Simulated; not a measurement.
## Simulated STM of V monolayer on Hf(0001), started ferromagnetic

Wanted: filled- and empty-state images of V monolayer on Hf(0001), started ferromagnetic.

Program: an electronic-structure code. Level of theory: plane-wave DFT, PBE, built-in PAW, in the first sound run; inputs show where later runs differ. Results are calculated unless marked as measured.

In doubt: warnings of the run leave room for a lower electronic state, so energies may not be the lowest and differences between runs may mislead.

### Step 1. The structure

The cell holds 10 atoms: 8 Hf and 2 V. Its edges and angles: a = 6.400 Å, b = 3.200 Å, c = 26.934 Å, α = 90.0°, β = 90.0°, γ = 60.0°. Vacuum lies along c.

### Step 2. Relaxation

The structure is relaxed first, because levels and dipoles at a surface follow the positions of the outer atoms.

File input.yaml:

```yaml
crystal:
  lattice:
    - [6.4, 0.0, 0.0]
    - [1.6, 2.7712812921, 0.0]
    - [0.0, 0.0, 26.9338752]
  atoms:
    - { symbol: Hf, position: [0.0, 0.0, 0.3155877102] }
    - { symbol: Hf, position: [0.5, 0.0, 0.3155877102] }
    - { symbol: Hf, position: [0.33333333, 0.66666667, 0.4095660174] }
    - { symbol: Hf, position: [0.83333333, 0.66666667, 0.4095660174] }
    - { symbol: Hf, position: [0.0, 0.0, 0.5035443247] }
    - { symbol: Hf, position: [0.5, 0.0, 0.5035443247] }
    - { symbol: Hf, position: [0.33333333, 0.66666667, 0.597522632] }
    - { symbol: Hf, position: [0.83333333, 0.66666667, 0.597522632] }
    - { symbol: V, position: [0.0, 0.0, 0.6844122898], spin: 3.0 }
    - { symbol: V, position: [0.5, 0.0, 0.6844122898], spin: 3.0 }
magnetization:
  spin_polarized: true
kpoints:
  mp_grid: { grid: [5, 10, 1] }
hamiltonian:
  xc: pbe
scf:
  occupations: { method: fermi_dirac, width: 0.1 }
  convergence: { dr2_threshold: 1.0e-08 }
efield:
  axis: 3
  dipole_correction: true
  ramp_position: 0.97
  ramp_width: 0.06
relax:
  f_tol: 0.015
  max_steps: 90
  constraints: [{ sites: [0, 1, 2, 3] }]
output:
  write_potential: true
  write_density: true
  volumetric_format: npy
```

On the command line:

```
$ dft run input.yaml --threads 4 --pin off --max-ram 6144MiB --backend cpu --events-out ev --progress --plain --runs-dir out
```

Numbers of over 12 decimals in the logs are rounded to 6 here.

The log of the run:

```text
Engine: dft, x86_64-unknown-linux-gnu
Pseudopotentials: kind: paw
Pseudopotential: Hf, paw, valence charge 26, recommended cutoff 420 eV (normal), Hf.paw
Pseudopotential: V, paw, valence charge 13, recommended cutoff 420 eV (normal), V.paw
Functional definition: PBE
  parameter kappa = 0.804
  parameter beta = 0.066725
  exchange = pbe_x(kappa = kappa, mu = beta*pi^2/3)
  correlation = pbe_c(beta = beta)
Crystal: 10 atoms, lattice volume = 477.705 Å³
Basis set: ecut = 420 eV, 9399 PW (Γ), exchange–correlation on 90×48×384 points (8 copies of the dense FFT grid, shifted against one another)
Bands: 144, of which v1, the nominal top of the filled ones, is band 117 counted from 1 (116 counted from 0)
Symmetry: 4 space group operations
k-points: 18 of 50 (time reversal used)
Non-local potential: Hf, projectors of the file, l = 0: 3, l = 1: 2, l = 2: 2, l = 3: 3
Non-local potential: V, projectors of the file, l = 0: 3, l = 1: 2, l = 2: 3, l = 3: 1
PAW form: soft (Blöchl's): semilocal exchange-correlation on the pseudo side does not see the compensation charge
PAW one-centre angular grid: Hf, 590 points (default); XC on 64 Gauss nodes
PAW one-centre angular grid: V, 590 points (default); XC on 64 Gauss nodes
Initial density: superposition of atomic densities (neutral atoms: chi_scale 0, normalization atom)
Starting moments: Σ|m| = 6 μB on 2 of 10 sites
Initial wavefunctions: pseudopotential atomic-orbital guess
Functional: x = pbe(κ = 0.804, μ = 0.219515), c = pbe(β = 0.066725)
SCF iter   1: F=—  HF=-131593.645522 eV  |F-HF|=—  |Δ(HF+E_count)|=         —  Δρ=1.84e-2 (↑1.84e-2 ↓1.67e-2)  dr2=8.74e1  dr2_m=3.30e-1  M=5.503 μB ∫|m|=6.014 μB  β_m=1.00  ethr=3.10e-3  p=0.000 e·Å  D=5.99e-7 V/Å  ΔV_dip=-0.00 eV  dr2_dipole=1.60e1  V_vac-E_F(+/−)=6.76/6.76 eV  ⟨swp⟩=6.6  Hψ=17236  notcnv=0  defer=14
Mixer restart at iter 1: flushing history
efield: sawtooth ramp at fractional position 0.9700 (set: `efield.ramp_position`, or a place that a band, a saddle search or an elastic batch's reference lends), width 0.0600; the density the first Hamiltonian is built on has a dipole p = 0.000 e·Å; the dipole correction subtracts the counter field D = 5.99e-7 V/Å, which shifts the + side's vacuum level by -0.00 eV against the − side's; the planar-averaged density in the ramp window peaks in size at 1.3e-6 e/Å³
preconditioner: auto → LDOS  [metal: Δε(μ)=0.026 eV  Ē_g=15.842 eV  σ=0.100 eV  W_gap=0.06  n_scr=126 (ndim 8)  ℏωp=24.1 eV  f_vac=0.494  D(μ)=13.70/eV (n_scr^D=76)]
spin=Collinear: LDOS preconditioning applied to the charge; magnetization (m = ρ↑ − ρ↓) channel mixes plain (no charge-response kernel on spin).
SCF iter   2: F=—  HF=-131591.030970 eV  |F-HF|=—  |Δ(HF+E_count)|=    2.61e0  Δρ=1.04e-2 (↑1.04e-2 ↓1.00e-2)  dr2=3.12e1  dr2_m=1.24e-2  M=5.506 μB ∫|m|=6.273 μB  β_m=0.48  ethr=3.10e-3  p=-0.010 e·Å  D=-3.91e-3 V/Å  ΔV_dip=0.11 eV  dr2_dipole=4.63e0  V_vac-E_F(+/−)=5.59/5.48 eV  ⟨swp⟩=2.4  Hψ=7272  notcnv=0  defer=110
density mixer auto → msr1: a metal under ldos (density of states about μ 1.51 of a free-electron gas's, 126 screened modes)
SCF iter   3: F=—  HF=-131590.022378 eV  |F-HF|=—  |Δ(HF+E_count)|=    1.01e0  Δρ=7.56e-3 (↑5.51e-3 ↓7.56e-3)  dr2=1.11e1  dr2_m=8.92e-2  M=5.364 μB ∫|m|=6.437 μB  β_m=0.53  ethr=3.10e-3  p=-0.007 e·Å  D=-2.80e-3 V/Å  ΔV_dip=0.08 eV  dr2_dipole=6.86e0  V_vac-E_F(+/−)=3.85/3.77 eV  ⟨swp⟩=3.1  Hψ=6892  notcnv=0  defer=110
SCF iter   4: F=—  HF=-131589.980415 eV  |F-HF|=—  |Δ(HF+E_count)|=   4.20e-2  Δρ=3.73e-3 (↑2.97e-3 ↓3.73e-3)  dr2=1.62e0  dr2_m=1.91e-2  M=5.346 μB ∫|m|=6.395 μB  β_m=0.67  ethr=3.10e-3  p=0.035 e·Å  D=1.33e-2 V/Å  ΔV_dip=-0.36 eV  dr2_dipole=1.09e0  V_vac-E_F(+/−)=3.85/4.21 eV  ⟨swp⟩=2.3  Hψ=6096  notcnv=0  defer=81
SCF iter   5: F=—  HF=-131590.053482 eV  |F-HF|=—  |Δ(HF+E_count)|=   7.31e-2  Δρ=1.34e-3 (↑1.31e-3 ↓1.34e-3)  dr2=5.21e-2  dr2_m=9.21e-4  M=5.306 μB ∫|m|=6.346 μB  β_m=0.52  ethr=6.91e-4  p=0.069 e·Å  D=2.63e-2 V/Å  ΔV_dip=-0.71 eV  dr2_dipole=7.72e-3  V_vac-E_F(+/−)=3.73/4.44 eV  ⟨swp⟩=2.5  Hψ=8090  notcnv=0  defer=82
SCF iter   6: F=—  HF=-131590.026525 eV  |F-HF|=—  |Δ(HF+E_count)|=         —  Δρ=5.37e-4 (↑5.35e-4 ↓5.37e-4)  dr2=1.58e-2  dr2_m=5.55e-4  M=5.279 μB ∫|m|=6.328 μB  β_m=0.52  ethr=2.23e-5  p=0.073 e·Å  D=2.76e-2 V/Å  ΔV_dip=-0.74 eV  dr2_dipole=5.52e-3  V_vac-E_F(+/−)=3.67/4.42 eV  ⟨swp⟩=2.1  Hψ=8886  notcnv=0  defer=82
SCF iter   7: F=—  HF=-131590.026554 eV  |F-HF|=—  |Δ(HF+E_count)|=   2.94e-5  Δρ=2.99e-4 (↑2.99e-4 ↓2.77e-4)  dr2=7.55e-4  dr2_m=2.12e-4  M=5.271 μB ∫|m|=6.328 μB  β_m=0.74  ethr=6.74e-6  p=0.073 e·Å  D=2.78e-2 V/Å  ΔV_dip=-0.75 eV  dr2_dipole=1.51e-4  V_vac-E_F(+/−)=3.64/4.39 eV  ⟨swp⟩=2.1  Hψ=7307  notcnv=0  defer=82
SCF iter   8: F=—  HF=-131590.027752 eV  |F-HF|=—  |Δ(HF+E_count)|=   1.20e-3  Δρ=1.64e-4 (↑1.64e-4 ↓1.44e-4)  dr2=3.74e-4  dr2_m=8.41e-5  M=5.253 μB ∫|m|=6.312 μB  β_m=0.70  ethr=3.23e-7  p=0.073 e·Å  D=2.78e-2 V/Å  ΔV_dip=-0.75 eV  dr2_dipole=1.68e-5  V_vac-E_F(+/−)=3.62/4.37 eV  ⟨swp⟩=2.6  Hψ=10090  notcnv=0  defer=82
SCF iter   9: F=—  HF=-131590.027841 eV  |F-HF|=—  |Δ(HF+E_count)|=   8.93e-5  Δρ=7.78e-5 (↑7.78e-5 ↓6.77e-5)  dr2=2.94e-4  dr2_m=1.77e-5  M=5.248 μB ∫|m|=6.306 μB  β_m=0.72  ethr=1.60e-7  p=0.073 e·Å  D=2.76e-2 V/Å  ΔV_dip=-0.74 eV  dr2_dipole=7.51e-5  V_vac-E_F(+/−)=3.62/4.37 eV  ⟨swp⟩=2.0  Hψ=8951  notcnv=0  defer=82
SCF iter  10: F=—  HF=-131590.027856 eV  |F-HF|=—  |Δ(HF+E_count)|=   1.48e-5  Δρ=3.34e-5 (↑3.34e-5 ↓3.22e-5)  dr2=3.88e-4  dr2_m=5.42e-7  M=5.243 μB ∫|m|=6.300 μB  β_m=0.63  ethr=1.26e-7  p=0.072 e·Å  D=2.74e-2 V/Å  ΔV_dip=-0.74 eV  dr2_dipole=2.49e-4  V_vac-E_F(+/−)=3.62/4.36 eV  ⟨swp⟩=2.1  Hψ=7698  notcnv=0  defer=82
SCF iter  11: F=—  HF=-131590.027846 eV  |F-HF|=—  |Δ(HF+E_count)|=   9.72e-6  Δρ=8.41e-6 (↑8.41e-6 ↓6.36e-6)  dr2=1.56e-6  dr2_m=8.84e-8  M=5.245 μB ∫|m|=6.301 μB  β_m=0.63  ethr=1.26e-7  p=0.073 e·Å  D=2.75e-2 V/Å  ΔV_dip=-0.74 eV  dr2_dipole=1.51e-7  V_vac-E_F(+/−)=3.62/4.37 eV  ⟨swp⟩=1.1  Hψ=5186  notcnv=0  defer=82
SCF iter  12: F=—  HF=-131590.027847 eV  |F-HF|=—  |Δ(HF+E_count)|=   5.34e-7  Δρ=7.00e-6 (↑7.00e-6 ↓2.79e-6)  dr2=7.33e-7  dr2_m=8.31e-8  M=5.245 μB ∫|m|=6.301 μB  β_m=0.67  ethr=6.68e-10  p=0.073 e·Å  D=2.75e-2 V/Å  ΔV_dip=-0.74 eV  dr2_dipole=1.77e-7  V_vac-E_F(+/−)=3.63/4.37 eV  ⟨swp⟩=3.2  Hψ=11098  notcnv=0  defer=82
[...]
SCF iter   8: F=—  HF=-131590.326888 eV  |F-HF|=—  |Δ(HF+E_count)|=   6.36e-8  Δρ=2.47e-6 (↑2.43e-6 ↓2.47e-6)  dr2=3.79e-8  dr2_m=2.37e-8  M=4.411 μB ∫|m|=5.510 μB  β_m=0.83  ethr=1.60e-10  p=0.081 e·Å  D=3.08e-2 V/Å  ΔV_dip=-0.83 eV  dr2_dipole=1.77e-8  V_vac-E_F(+/−)=3.53/4.36 eV  ⟨swp⟩=2.0  Hψ=9155  notcnv=0  defer=83
SCF iter   9: F=—  HF=-131590.326888 eV  |F-HF|=—  |Δ(HF+E_count)|=   2.10e-7  Δρ=2.26e-6 (↑2.26e-6 ↓1.97e-6)  dr2=8.11e-9  dr2_m=1.78e-8  M=4.410 μB ∫|m|=5.511 μB  β_m=0.91  ethr=1.62e-11  p=0.081 e·Å  D=3.08e-2 V/Å  ΔV_dip=-0.83 eV  dr2_dipole=1.86e-9  V_vac-E_F(+/−)=3.53/4.36 eV  ⟨swp⟩=2.8  Hψ=9782  notcnv=0  defer=83
SCF iter  10: F=—  HF=-131590.326888 eV  |F-HF|=—  |Δ(HF+E_count)|=   1.02e-7  Δρ=1.77e-6 (↑1.77e-6 ↓1.64e-6)  dr2=9.32e-9  dr2_m=1.22e-8  M=4.410 μB ∫|m|=5.512 μB  β_m=0.96  ethr=3.47e-12  p=0.081 e·Å  D=3.08e-2 V/Å  ΔV_dip=-0.83 eV  dr2_dipole=3.43e-9  V_vac-E_F(+/−)=3.53/4.36 eV  ⟨swp⟩=3.0  Hψ=10416  notcnv=0  defer=83
SCF iter  11: F=—  HF=-131590.326888 eV  |F-HF|=—  |Δ(HF+E_count)|=   1.23e-7  Δρ=1.35e-6 (↑1.35e-6 ↓1.35e-6)  dr2=1.67e-8  dr2_m=7.29e-9  M=4.409 μB ∫|m|=5.513 μB  β_m=0.98  ethr=3.47e-12  p=0.081 e·Å  D=3.08e-2 V/Å  ΔV_dip=-0.83 eV  dr2_dipole=3.42e-9  V_vac-E_F(+/−)=3.53/4.36 eV  ⟨swp⟩=3.3  Hψ=10404  notcnv=0  defer=83
SCF iter  12: F=—  HF=-131590.326889 eV  |F-HF|=—  |Δ(HF+E_count)|=   1.62e-7  Δρ=8.31e-7 (↑8.31e-7 ↓6.93e-7)  dr2=1.91e-8  dr2_m=1.42e-9  M=4.406 μB ∫|m|=5.515 μB  β_m=0.84  ethr=3.47e-12  p=0.081 e·Å  D=3.08e-2 V/Å  ΔV_dip=-0.83 eV  dr2_dipole=1.09e-9  V_vac-E_F(+/−)=3.53/4.36 eV  ⟨swp⟩=3.9  Hψ=13520  notcnv=0  defer=83
SCF iter  13: F=—  HF=-131590.326889 eV  |F-HF|=—  |Δ(HF+E_count)|=   1.40e-8  Δρ=4.33e-7 (↑4.33e-7 ↓3.95e-7)  dr2=1.45e-9  dr2_m=4.89e-10  M=4.406 μB ∫|m|=5.516 μB  β_m=0.82  ethr=3.47e-12  p=0.081 e·Å  D=3.08e-2 V/Å  ΔV_dip=-0.83 eV  dr2_dipole=2.26e-10  V_vac-E_F(+/−)=3.53/4.36 eV  ⟨swp⟩=2.9  Hψ=9977  notcnv=0  defer=83
SCF iter  14: F=-131590.326889 eV  HF=-131590.326889 eV  |F-HF|=2.50e-9  |Δ(HF+E_count)|=   3.20e-9  Δρ=3.11e-7 (↑3.11e-7 ↓2.03e-7)  dr2=2.73e-9  dr2_m=1.63e-10  M=4.405 μB ∫|m|=5.516 μB  ethr=1.00e-12  p=0.081 e·Å  D=3.08e-2 V/Å  ΔV_dip=-0.83 eV  dr2_dipole=6.64e-10  V_vac-E_F(+/−)=3.53/4.36 eV  ⟨swp⟩=6.4  Hψ=34074  notcnv=0
SCF 4 converged in 14 iterations: F = -131590.326889 eV  dr2 = 2.73e-9
relax step   4: F+E_penalty+E_count = -131590.32688861 eV  Δ(F+E_penalty+E_count) = -2.434e-3 eV  max|allowed force component| = 4.602e-3 eV/Å  Δτ_max = 0.0116 Å  (14 SCF iters, accepted)
NSCF: frozen V_eff on 18 k-points
the band table was solved once a step of the walk had ended and its energy, with any forces and stress, was formed, with the checks that follow a solve (21308 applications of the Hamiltonian). They found nothing against the state; the energy, forces and stress were not computed again (output.eigenvalues in the input reference)
WARN: The output density's exchange-correlation potential varies sharply where the density is thin. Do not read a vacuum level from v_tot or v_xc, or from such a field of the output density. On a cell that repeats whose density bears no net charge and no dipole along the vacuum's axis use v_es (v_loc + v_h of the components); under efield.dipole_correction with no amplitude use v_es + v_field, which holds any externa [...]
WARN: an SCF from antiferromagnetic starting moments (0.00, 0.00, 0.00, 0.00, 0.00, 0.00, 0.00, 0.00, -3.00, 3.00 Bohr magnetons, atom by atom) was not made, by what the run has read of turns of its moments that order reads lower: the deck asks for what bars it, or types moments that do (magnetization.spin_polarized, in the input reference, names some of the keys), or the run goes by scf.lower_state_search: light, the default, which as a rule tries one only behind a close that has lost an order of both signs, or on which an open d or half-filled 4f shell of a PAW file has lost a moment that was set nearer to Hund's than to what is left; [rest of the remark cut]
SCF converged after 14 iterations
Magnetization: 4.4055 μB (119.2027 up, 114.7973 down)
Absolute magnetization: 5.5261 μB (∫|ρ↑−ρ↓|, with the PAW one-centre terms)
Spin contamination: 0.7062 ħ² per cell (⟨S²⟩ above its minimum at these occupations)
Per-site moments (μB) at R_I (Å): [(-0.022752, 1.292666), (-0.022752, 1.292666), (-0.015371, 1.292666), (-0.015371, 1.292666), (0.027039, 1.293715), (0.027039, 1.293715), (-0.067728, 1.139681), (-0.067728, 1.139681), (1.920016, 1.139681), (1.920016, 1.139681)]
Free energy (F): -131590.326889 eV
Harris-Foulkes:  -131590.326889 eV  (|F-HF|=2.50e-9)
Internal energy: -131589.930799 eV  (E = F + TS)
E sigma→0 (E₀):  -131590.128844 eV
Entropy (-TS):   -0.396089 eV (-39.609 meV/atom)
Fermi energy:    6.273243 eV
Dipole field:    D = 0.030863 V/Å  (p = 0.081477 e·Å, saw-weighted, corrected)
Work function:   Φ+ = 3.5298 eV   Φ− = 4.3611 eV
Levels:          The Fermi level and band energies are counted from a zero that moves with the ramp; work functions are not
--- Per-component energies (eV) ---
  E_band       = -3092.113841
  E_kinetic    = 4051.887551
  E_local      = -458100.554397  (includes V_loc(G=0)·N_el)
  E_nonlocal   = -10037.601338
  E_hartree    = 226231.713418
  E_xc         = -2652.788957
  E_vxc        = -2447.930985  (∫ρ·V_xc dr)
  E_paw        = -57651.339868  (= ΣΔE_a)
  E_vpaw       = 10975.197853  (= ΣTr[D̂ρ^β])
  E_aug_tail   = 0.000520  (compensation charges beyond the density's cutoff)
  E_efield     = 0.001257  (sawtooth field / dipole correction)
  E_vefield    = 3.482531  (∫n·V_field dr)
  E_ewald      = 166568.751015
  E_smearing   = -0.396089  (= −TS)
  E_closure    = -0.000000  (closes the sum)
  Σ components = -131590.326889   (vs F -131590.326889, Δ=0.00e0)
--- Forces (eV/Å), atoms counted from 1 ---
  atom   1  Hf    -0.00000003     0.00000001     0.55028345
  atom   2  Hf    -0.00000003     0.00000001     0.55028345
  atom   3  Hf    -0.00000000     0.00000000    -0.54411349
  atom   4  Hf    -0.00000000     0.00000000    -0.54411349
  atom   5  Hf    -0.00000000     0.00000000     0.00233620
  atom   6  Hf    -0.00000000     0.00000000     0.00233620
  atom   7  Hf     0.00000011    -0.00000006    -0.00460240
  atom   8  Hf     0.00000011    -0.00000006    -0.00460240
  atom   9  V     -0.00000003     0.00000002    -0.00391818
  atom  10  V     -0.00000003     0.00000002    -0.00391818
  max |Σ_I F_I| component: 2.89e-5 eV/Å
--- Band table (eV; the first three rows and the last of 36) ---
  k-point 0 ↑: bands = [... 113 lower, 5.8098, 5.8981, 6.1352, 6.1352, 6.2498, 6.6003, 6.6223, 6.7485, ... 23 higher]
  k-point 1 ↑: bands = [... 113 lower, 5.8441, 5.8486, 6.0606, 6.2129, 6.2530, 6.4139, 6.4749, 6.6829, ... 23 higher]
  k-point 2 ↑: bands = [... 113 lower, 5.7304, 5.8064, 5.8333, 5.9133, 5.9682, 6.1549, 6.3401, 6.3664, ... 23 higher]
  k-point 17 ↓: bands = [... 113 lower, 5.8813, 6.0304, 6.0304, 6.6389, 6.6389, 6.9247, 6.9247, 7.1358, ... 23 higher]
--- Relaxed structure (4 steps of the walk, 4 accepted, 0 SCFs on fresh bases) ---
  F+E_penalty+E_count = -131590.32688861 eV   max|allowed force component| = 4.602e-3 eV/Å
  atoms:
    - { symbol: Hf, position: [0.0, 0.0, 0.3155877102] }
    - { symbol: Hf, position: [0.5, 0.0, 0.3155877102] }
    - { symbol: Hf, position: [0.33333333, 0.66666667, 0.4095660174] }
    - { symbol: Hf, position: [0.833333, 0.666667, 0.4095660174] }
    - { symbol: Hf, position: [-1.0218368941611959e-8, 1.021836894161196e-8, 0.503661] }
    - { symbol: Hf, position: [0.500000, 1.021836894161196e-8, 0.503661] }
    - { symbol: Hf, position: [0.333333, 0.666667, 0.601694] }
    - { symbol: Hf, position: [0.833333, 0.666667, 0.601694] }
    - { symbol: V, position: [-1.76532083696502e-8, 1.7653208369650197e-8, 0.677965] }
    - { symbol: V, position: [0.500000, 1.7653208369650197e-8, 0.677965] }
```

Wall time 3.8 min (4 threads of Intel Xeon 6975P-C (Granite Rapids), shared host); peak memory 2.8 GiB.

Relaxation path:

```csv
step,energy less that of the first step (eV),largest force component (eV/Å)
1,0.0000,0.8632
2,-0.2442,0.4047
3,-0.2966,0.1201
4,-0.2990,0.0046
```

Forces are held to the 4 operations that the run works with; a distortion that breaks them can't arise in this run.

The atoms that moved most (Å):

```csv
atom,dx,dy,dz,length
V10,0.000,0.000,-0.174,0.174
V9,0.000,0.000,-0.174,0.174
Hf7,0.000,0.000,0.112,0.112
Hf8,0.000,0.000,0.112,0.112
```

Final coordinates:

```cif
data_structure
_symmetry_space_group_name_H-M 'P 1'
_symmetry_Int_Tables_number 1
_cell_length_a 6.4000
_cell_length_b 3.2000
_cell_length_c 26.9339
_cell_angle_alpha 90.000
_cell_angle_beta 90.000
_cell_angle_gamma 60.000
_cell_volume 477.70
loop_
_atom_site_label
_atom_site_type_symbol
_atom_site_fract_x
_atom_site_fract_y
_atom_site_fract_z
_atom_site_occupancy
Hf1 Hf 0.00000 0.00000 0.31559 1
Hf2 Hf 0.50000 0.00000 0.31559 1
Hf3 Hf 0.33333 0.66667 0.40957 1
Hf4 Hf 0.83333 0.66667 0.40957 1
Hf5 Hf 0.00000 0.00000 0.50366 1
Hf6 Hf 0.50000 0.00000 0.50366 1
Hf7 Hf 0.33333 0.66667 0.60169 1
Hf8 Hf 0.83333 0.66667 0.60169 1
V9 V 0.00000 0.00000 0.67797 1
V10 V 0.50000 0.00000 0.67797 1
```

Numbers from this step:

| Property | Result |
| --- | --- |
| energy at zero smearing | -131590.1288 eV |
| total moment | 4.405 μB |
| work function, upper face | 3.530 eV |
| work function, lower face | 4.361 eV |
| dipole along the normal | 0.08148 e·Å |
| step between the vacuum levels | -0.8313 eV |

Site moment by atom:

```csv
atom,site moment (μB)
Hf1,-0.02
Hf2,-0.02
Hf3,-0.02
Hf4,-0.02
Hf5,0.03
Hf6,0.03
Hf7,-0.07
Hf8,-0.07
V9,1.92
V10,1.92
```

The relaxation took 4 steps and lowered the energy by 0.30 eV; the largest force on the free atoms ends at 0.0046 eV/Å.

The work function of the upper face is 3.53 eV.

(Continued in part 2 of 4.)

[Logs are printed without paths, hosts, clocks, repeated set-up lines and the standing remarks that a program may print on its own settings, such as how far it seeks lower states.]

[Hosts, paths, dates, database ids (printed as entryN), source tags and the programs' standing remarks are cut or masked in the printed files.]
